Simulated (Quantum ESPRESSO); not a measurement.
# MgO, rock salt type, strained in the (001) plane: a series in biaxial strain in the plane, part 3 of 5

Wanted: a table for MgO, rock salt type, strained in the (001) plane against biaxial strain in the plane, and what can be fitted to it.

Quantum ESPRESSO 7.5; plane-wave DFT, PBE, GBRV ultrasoft pseudopotentials.

So far. Step 2 (Variable-cell relaxation of the reference):  The last row is no step: it is a fresh SCF in the final cell with a new plane-wave basis, +0 meV from the row before. Step 3 (Relaxing cell and ions, -4 %):  The last row is no step: it is a fresh SCF in the final cell with a new plane-wave basis, -2 meV from the row before.

**5. Complex band structure, -4 %**

Level of this step: complex band structure by pwcond; plane-wave DFT, PBE, GBRV ultrasoft pseudopotentials (Quantum ESPRESSO).

pwcond with ikind = 0 solves for the decaying states at each energy.

Input file m0.cbs.in:

```
&inputcond
  outdir = './out'
  prefixl = 'm0.scf'
  band_file = 'm0.cbs'
  ikind = 0
  ewind = 4.0
  epsproj = 1e-05
  nz1 = 7
  energy0 = 7.05
  denergy = -0.15
/
3
  0.00000000 0.00000000 1.00000000
  0.50000000 0.00000000 1.00000000
  0.50000000 0.50000000 1.00000000
55
```

The run is started by

```bash
$ OMP_NUM_THREADS=1 mpirun -n 4 pwcond.x -in m0.cbs.in > m0.cbs.out
```

The log of the run:

```text
[banner, memory and clock lines left out]
Program PWCOND v.7.5 starts

          URL

     ./out/m0.scf.save/

     IMPORTANT: XC functional enforced from input :
     Exchange-correlation= PBE
                           (   1   4   3   4   0   0   0)
     Any further DFT definition will be discarded
     Please, verify this is what you really want

     Check: negative core charge=   -0.000003
     Reading collected, re-writing distributed wavefunctions

===== INPUT FILE containing the left lead =====

     GEOMETRY:

     lattice parameter (alat)  =       5.4559  a.u.
     the volume                =     246.4450 (a.u.)^3
     the cross section         =      29.7665 (a.u.)^2
     l of the unit cell        =       1.5175 (alat)
     number of atoms/cell      =            4
     number of atomic types    =            2

     crystal axes: (cart. coord. in units of alat)
               a(1) = (  1.0000  0.0000  0.0000 )
               a(2) = (  0.0000  1.0000  0.0000 )
               a(3) = (  0.0000  0.0000  1.5175 )

   Cartesian axes

     site n.     atom                  positions (alat units)
          1        Mg     tau(  1)=(  0.0000  0.0000  1.5175  )
          2        O      tau(  2)=(  0.5000  0.5000  1.5175  )
          3        Mg     tau(  3)=(  0.5000  0.5000  0.7587  )
          4        O      tau(  4)=(  0.0000  0.0000  0.7587  )

     nr1s                      =           24
     nr2s                      =           24
     nr3s                      =           36
     nr1sx                     =           24
     nr2sx                     =           24
     nr3sx                     =           36
     nr1                       =           25
     nr2                       =           25
     nr3                       =           40
     nr1x                      =           25
     nr2x                      =           25
     nr3x                      =           40

 _______________________________
  Radii of nonlocal spheres:

     type       ibeta     ang. mom.          radius (alat units)
       Mg         1         0                    0.2776
       Mg         2         0                    0.2776
       Mg         3         0                    0.2776
       Mg         4         1                    0.2776
       Mg         5         1                    0.2776
       Mg         6         2                    0.2776
       Mg         7         2                    0.2776
       O          1         0                    0.2296
       O          2         0                    0.2296
       O          3         1                    0.2296
       O          4         1                    0.2296
       O          5         2                    0.2296
----- General information -----

----- Complex band structure calculation -----

     nrx                       =           24
     nry                       =           24
     nz1                       =            7

     energy0               =         7.0E+00
     denergy               =        -1.5E-01
     nenergy               =         55
     ecut2d                =         4.0E+01
     ewind                 =         4.0E+00
     epsproj               =         1.0E-05

     number of k_|| points=    3
                       cryst. coord.
        k(    1) = (   0.0000000   0.0000000), wk =   0.3333333
        k(    2) = (   0.5000000   0.0000000), wk =   0.3333333
        k(    3) = (   0.5000000   0.5000000), wk =   0.3333333
----- Information about left lead -----

     nocros                   =           32
     noins                    =           32
     norb                     =           96
     norbf                    =           96
     nrz                      =           36

      iorb      type   ibeta   ang. mom.   m       position (alat)
        1        1       1        0        1   taunew(   1)=(  0.0000  0.0000  0.0000)
        2        1       2        0        1   taunew(   2)=(  0.0000  0.0000  0.0000)
        3        1       3        0        1   taunew(   3)=(  0.0000  0.0000  0.0000)
        4        1       4        1        1   taunew(   4)=(  0.0000  0.0000  0.0000)
        5        1       4        1        2   taunew(   5)=(  0.0000  0.0000  0.0000)
        6        1       4        1        3   taunew(   6)=(  0.0000  0.0000  0.0000)
        7        1       5        1        1   taunew(   7)=(  0.0000  0.0000  0.0000)
        8        1       5        1        2   taunew(   8)=(  0.0000  0.0000  0.0000)
        9        1       5        1        3   taunew(   9)=(  0.0000  0.0000  0.0000)
       10        1       6        2        1   taunew(  10)=(  0.0000  0.0000  0.0000)
       11        1       6        2        2   taunew(  11)=(  0.0000  0.0000  0.0000)
       12        1       6        2        3   taunew(  12)=(  0.0000  0.0000  0.0000)
       13        1       6        2        4   taunew(  13)=(  0.0000  0.0000  0.0000)
       14        1       6        2        5   taunew(  14)=(  0.0000  0.0000  0.0000)
       15        1       7        2        1   taunew(  15)=(  0.0000  0.0000  0.0000)
       16        1       7        2        2   taunew(  16)=(  0.0000  0.0000  0.0000)
       17        1       7        2        3   taunew(  17)=(  0.0000  0.0000  0.0000)
       18        1       7        2        4   taunew(  18)=(  0.0000  0.0000  0.0000)
       19        1       7        2        5   taunew(  19)=(  0.0000  0.0000  0.0000)
       20        2       1        0        1   taunew(  20)=(  0.5000  0.5000  0.0000)
       21        2       2        0        1   taunew(  21)=(  0.5000  0.5000  0.0000)
       22        2       3        1        1   taunew(  22)=(  0.5000  0.5000  0.0000)
       23        2       3        1        2   taunew(  23)=(  0.5000  0.5000  0.0000)
       24        2       3        1        3   taunew(  24)=(  0.5000  0.5000  0.0000)
       25        2       4        1        1   taunew(  25)=(  0.5000  0.5000  0.0000)
       26        2       4        1        2   taunew(  26)=(  0.5000  0.5000  0.0000)
       27        2       4        1        3   taunew(  27)=(  0.5000  0.5000  0.0000)
       28        2       5        2        1   taunew(  28)=(  0.5000  0.5000  0.0000)
       29        2       5        2        2   taunew(  29)=(  0.5000  0.5000  0.0000)
       30        2       5        2        3   taunew(  30)=(  0.5000  0.5000  0.0000)
       31        2       5        2        4   taunew(  31)=(  0.5000  0.5000  0.0000)
       32        2       5        2        5   taunew(  32)=(  0.5000  0.5000  0.0000)
       33        1       1        0        1   taunew(  33)=(  0.5000  0.5000  0.7587)
       34        1       2        0        1   taunew(  34)=(  0.5000  0.5000  0.7587)
       35        1       3        0        1   taunew(  35)=(  0.5000  0.5000  0.7587)
       36        1       4        1        1   taunew(  36)=(  0.5000  0.5000  0.7587)
       37        1       4        1        2   taunew(  37)=(  0.5000  0.5000  0.7587)
       38        1       4        1        3   taunew(  38)=(  0.5000  0.5000  0.7587)
       39        1       5        1        1   taunew(  39)=(  0.5000  0.5000  0.7587)
       40        1       5        1        2   taunew(  40)=(  0.5000  0.5000  0.7587)
       41        1       5        1        3   taunew(  41)=(  0.5000  0.5000  0.7587)
       42        1       6        2        1   taunew(  42)=(  0.5000  0.5000  0.7587)
       43        1       6        2        2   taunew(  43)=(  0.5000  0.5000  0.7587)
       44        1       6        2        3   taunew(  44)=(  0.5000  0.5000  0.7587)
       45        1       6        2        4   taunew(  45)=(  0.5000  0.5000  0.7587)
       46        1       6        2        5   taunew(  46)=(  0.5000  0.5000  0.7587)
       47        1       7        2        1   taunew(  47)=(  0.5000  0.5000  0.7587)
       48        1       7        2        2   taunew(  48)=(  0.5000  0.5000  0.7587)
       49        1       7        2        3   taunew(  49)=(  0.5000  0.5000  0.7587)
       50        1       7        2        4   taunew(  50)=(  0.5000  0.5000  0.7587)
       51        1       7        2        5   taunew(  51)=(  0.5000  0.5000  0.7587)
       52        2       1        0        1   taunew(  52)=(  0.0000  0.0000  0.7587)
       53        2       2        0        1   taunew(  53)=(  0.0000  0.0000  0.7587)
       54        2       3        1        1   taunew(  54)=(  0.0000  0.0000  0.7587)
       55        2       3        1        2   taunew(  55)=(  0.0000  0.0000  0.7587)
       56        2       3        1        3   taunew(  56)=(  0.0000  0.0000  0.7587)
       57        2       4        1        1   taunew(  57)=(  0.0000  0.0000  0.7587)
       58        2       4        1        2   taunew(  58)=(  0.0000  0.0000  0.7587)
       59        2       4        1        3   taunew(  59)=(  0.0000  0.0000  0.7587)
       60        2       5        2        1   taunew(  60)=(  0.0000  0.0000  0.7587)
       61        2       5        2        2   taunew(  61)=(  0.0000  0.0000  0.7587)
       62        2       5        2        3   taunew(  62)=(  0.0000  0.0000  0.7587)
       63        2       5        2        4   taunew(  63)=(  0.0000  0.0000  0.7587)
       64        2       5        2        5   taunew(  64)=(  0.0000  0.0000  0.7587)
       65        1       1        0        1   taunew(  65)=(  0.0000  0.0000  1.5175)
       66        1       2        0        1   taunew(  66)=(  0.0000  0.0000  1.5175)
       67        1       3        0        1   taunew(  67)=(  0.0000  0.0000  1.5175)
       68        1       4        1        1   taunew(  68)=(  0.0000  0.0000  1.5175)
       69        1       4        1        2   taunew(  69)=(  0.0000  0.0000  1.5175)
       70        1       4        1        3   taunew(  70)=(  0.0000  0.0000  1.5175)
       71        1       5        1        1   taunew(  71)=(  0.0000  0.0000  1.5175)
       72        1       5        1        2   taunew(  72)=(  0.0000  0.0000  1.5175)
       73        1       5        1        3   taunew(  73)=(  0.0000  0.0000  1.5175)
       74        1       6        2        1   taunew(  74)=(  0.0000  0.0000  1.5175)
       75        1       6        2        2   taunew(  75)=(  0.0000  0.0000  1.5175)
       76        1       6        2        3   taunew(  76)=(  0.0000  0.0000  1.5175)
       77        1       6        2        4   taunew(  77)=(  0.0000  0.0000  1.5175)
       78        1       6        2        5   taunew(  78)=(  0.0000  0.0000  1.5175)
       79        1       7        2        1   taunew(  79)=(  0.0000  0.0000  1.5175)
       80        1       7        2        2   taunew(  80)=(  0.0000  0.0000  1.5175)
       81        1       7        2        3   taunew(  81)=(  0.0000  0.0000  1.5175)
       82        1       7        2        4   taunew(  82)=(  0.0000  0.0000  1.5175)
       83        1       7        2        5   taunew(  83)=(  0.0000  0.0000  1.5175)
       84        2       1        0        1   taunew(  84)=(  0.5000  0.5000  1.5175)
       85        2       2        0        1   taunew(  85)=(  0.5000  0.5000  1.5175)
       86        2       3        1        1   taunew(  86)=(  0.5000  0.5000  1.5175)
       87        2       3        1        2   taunew(  87)=(  0.5000  0.5000  1.5175)
       88        2       3        1        3   taunew(  88)=(  0.5000  0.5000  1.5175)
       89        2       4        1        1   taunew(  89)=(  0.5000  0.5000  1.5175)
       90        2       4        1        2   taunew(  90)=(  0.5000  0.5000  1.5175)
       91        2       4        1        3   taunew(  91)=(  0.5000  0.5000  1.5175)
       92        2       5        2        1   taunew(  92)=(  0.5000  0.5000  1.5175)
       93        2       5        2        2   taunew(  93)=(  0.5000  0.5000  1.5175)
       94        2       5        2        3   taunew(  94)=(  0.5000  0.5000  1.5175)
       95        2       5        2        4   taunew(  95)=(  0.5000  0.5000  1.5175)
       96        2       5        2        5   taunew(  96)=(  0.5000  0.5000  1.5175)
 ngper, shell number =           97          16
 ngper, n2d =           97          52
---  E-Ef =    7.0500000  k =    0.0000000   0.0000000
---  ie =          1  ik =          1
 Nchannels of the left tip =            1
 Right moving states:
   k1(2pi/a)   k2(2pi/a)   E-Ef (eV)
   0.3624976  -0.0000000   7.0500000
 Left moving states:
   k1(2pi/a)   k2(2pi/a)   E-Ef (eV)
  -0.3624991  -0.0000000   7.0500000

---  E-Ef =    6.9000000  k =    0.0000000   0.0000000
---  ie =          2  ik =          1
 Nchannels of the left tip =            1
 Right moving states:
   k1(2pi/a)   k2(2pi/a)   E-Ef (eV)
   0.3453171  -0.0000000   6.9000000
 Left moving states:
   k1(2pi/a)   k2(2pi/a)   E-Ef (eV)
  -0.3453185  -0.0000000   6.9000000
[... further energies and points left out ...]
---  E-Ef =   -0.9000000  k =    0.5000000   0.5000000
---  ie =         54  ik =          3
 Nchannels of the left tip =            0
 Right moving states:
   k1(2pi/a)   k2(2pi/a)   E-Ef (eV)
 Left moving states:
   k1(2pi/a)   k2(2pi/a)   E-Ef (eV)

---  E-Ef =   -1.0500000  k =    0.5000000   0.5000000
---  ie =         55  ik =          3
 Nchannels of the left tip =            0
 Right moving states:
   k1(2pi/a)   k2(2pi/a)   E-Ef (eV)
 Left moving states:
   k1(2pi/a)   k2(2pi/a)   E-Ef (eV)

Note: The following floating-point exceptions are signalling: IEEE_UNDERFLOW_FLAG IEEE_DENORMAL
Note: The following floating-point exceptions are signalling: IEEE_UNDERFLOW_FLAG IEEE_DENORMAL
Note: The following floating-point exceptions are signalling: IEEE_UNDERFLOW_FLAG IEEE_DENORMAL
Note: The following floating-point exceptions are signalling: IEEE_UNDERFLOW_FLAG IEEE_DENORMAL
```

Run time: 18 s. Hardware: 4 MPI ranks of AMD EPYC 9R14 (Zen 4), shared host; peak memory 0.24 GiB.

K across = (0, 0) in the cell's reciprocal vectors; values within 0.0025 1/Å of each other count once, columns are sorted by size at each energy, a dash where no further value was kept. Im kz of the slowest decaying states against energy, zero at the highest filled level of the SCF mesh:

```tsv
energy (eV)	decay 1 (Å⁻¹)	decay 2 (Å⁻¹)	decay 3 (Å⁻¹)
-1.05	1.14	1.69	2.15
-0.75	1.13	1.67	2.13
-0.45	1.12	1.64	2.12
-0.15	1.12	1.62	2.10
0.00	0.015	0.253	1.11
0.30	0.162	0.469	1.11
0.60	0.219	0.589	1.10
0.90	0.257	0.673	1.09
1.20	0.284	0.737	1.08
1.50	0.303	0.788	1.07
1.80	0.315	0.828	1.06
1.95	0.319	0.846	1.05
2.25	0.324	0.877	1.04
2.55	0.323	0.902	1.03
2.85	0.318	0.923	1.02
3.15	0.308	0.941	1.01
3.45	0.292	0.956	0.994
3.75	0.271	0.968	0.98
4.05	0.241	0.966	0.979
4.20	0.222	0.958	0.983
4.50	0.172	0.943	0.99
4.80	0.083	0.927	0.996
5.10	0.911	1	1.10
5.40	0.893	1.00	1.07
5.70	0.875	1.00	1.03
6.00	0.856	0.99	1.00
6.15	0.846	0.969	1.00
6.45	0.826	0.927	1.00
6.75	0.805	0.882	0.999
7.05	0.782	0.835	0.995
```

K across = (1/2, 0) in the cell's reciprocal vectors; values within 0.0025 1/Å of each other count once, columns are sorted by size at each energy, a dash where no further value was kept. Table of Im kz of the slowest decaying states by energy, zero at the highest filled level of the SCF mesh:

```tsv
energy (eV)	decay 1 (Å⁻¹)	decay 2 (Å⁻¹)	decay 3 (Å⁻¹)
-1.05	1.52	1.72	2.53
-0.90	1.41	1.70	2.52
-0.60	0.219	1.17	1.17
-0.45	0.273	1.43	-
-0.15	0.352	1.65	1.65
0.00	0.382	1.64	1.72
0.30	0.432	1.61	1.84
0.45	0.453	1.60	-
0.75	0.489	1.58	2.04
0.90	0.504	1.57	2.15
1.20	0.53	1.55	2.23
1.35	0.542	1.54	2.23
1.65	0.561	1.52	2.23
1.80	0.569	1.50	2.23
1.95	0.576	1.50	2.23
2.25	0.588	1.47	2.23
2.40	0.593	1.46	2.23
2.70	0.6	1.44	2.10
2.85	0.603	1.43	2.06
3.15	0.606	1.41	1.99
3.30	0.606	1.40	1.96
3.60	0.605	1.38	1.92
3.75	0.603	1.37	1.90
4.05	0.598	1.35	1.86
4.20	0.595	1.34	1.85
4.35	0.591	1.33	1.83
4.65	0.58	1.31	1.8
4.80	0.574	1.30	1.79
5.10	0.559	1.28	1.76
5.25	0.551	1.27	1.75
5.55	0.531	1.25	1.72
5.70	0.52	1.24	1.71
6.00	0.495	1.22	1.68
6.15	0.481	1.21	1.67
6.45	0.449	1.19	1.64
6.60	0.431	1.18	1.63
6.90	0.389	1.16	1.60
7.05	0.364	1.15	1.59
```

K across = (1/2, 1/2) in the cell's reciprocal vectors; values within 0.0025 1/Å of each other count once, columns are sorted by size at each energy, a dash where no further value was kept. Im kz of the slowest decaying states against energy, zero at the highest filled level of the SCF mesh:

```tsv
energy (eV)	decay 1 (Å⁻¹)	decay 2 (Å⁻¹)	decay 3 (Å⁻¹)
-1.05	0.36	0.38	2.67
-0.60	0.462	0.514	2.66
-0.30	0.501	0.571	2.65
0.00	0.532	0.612	2.63
0.15	0.546	0.628	2.62
0.45	0.568	0.655	2.61
0.90	0.595	0.685	2.59
1.20	0.608	0.699	2.57
1.65	0.622	0.715	2.55
2.10	0.63	0.725	2.52
2.40	0.633	0.728	2.51
2.85	0.634	0.731	2.48
3.15	0.633	0.73	2.47
3.60	0.627	0.726	2.44
3.90	0.621	0.722	2.43
4.35	0.609	0.712	2.40
4.80	0.594	0.7	2.38
5.10	0.581	0.69	2.37
5.55	0.559	0.672	2.34
5.85	0.542	0.659	2.32
6.30	0.512	0.635	2.3
6.60	0.489	0.618	2.28
7.05	0.449	0.588	2.26
```

(Part 3 of 5 ends here.)

[Logs are printed without paths, hosts, clocks, repeated set-up lines and the standing remarks that a program may print on its own settings, such as how far it seeks lower states.]

[Hosts, paths, dates, database ids (printed as entryN), source tags and the programs' standing remarks are cut or masked in the printed files.]

[Maps of the electrostatic potential energy from the unnamed code leave out the sawtooth potential of an applied field or a dipole correction, so their vacuum need not be flat; planar profiles and work functions include it.]
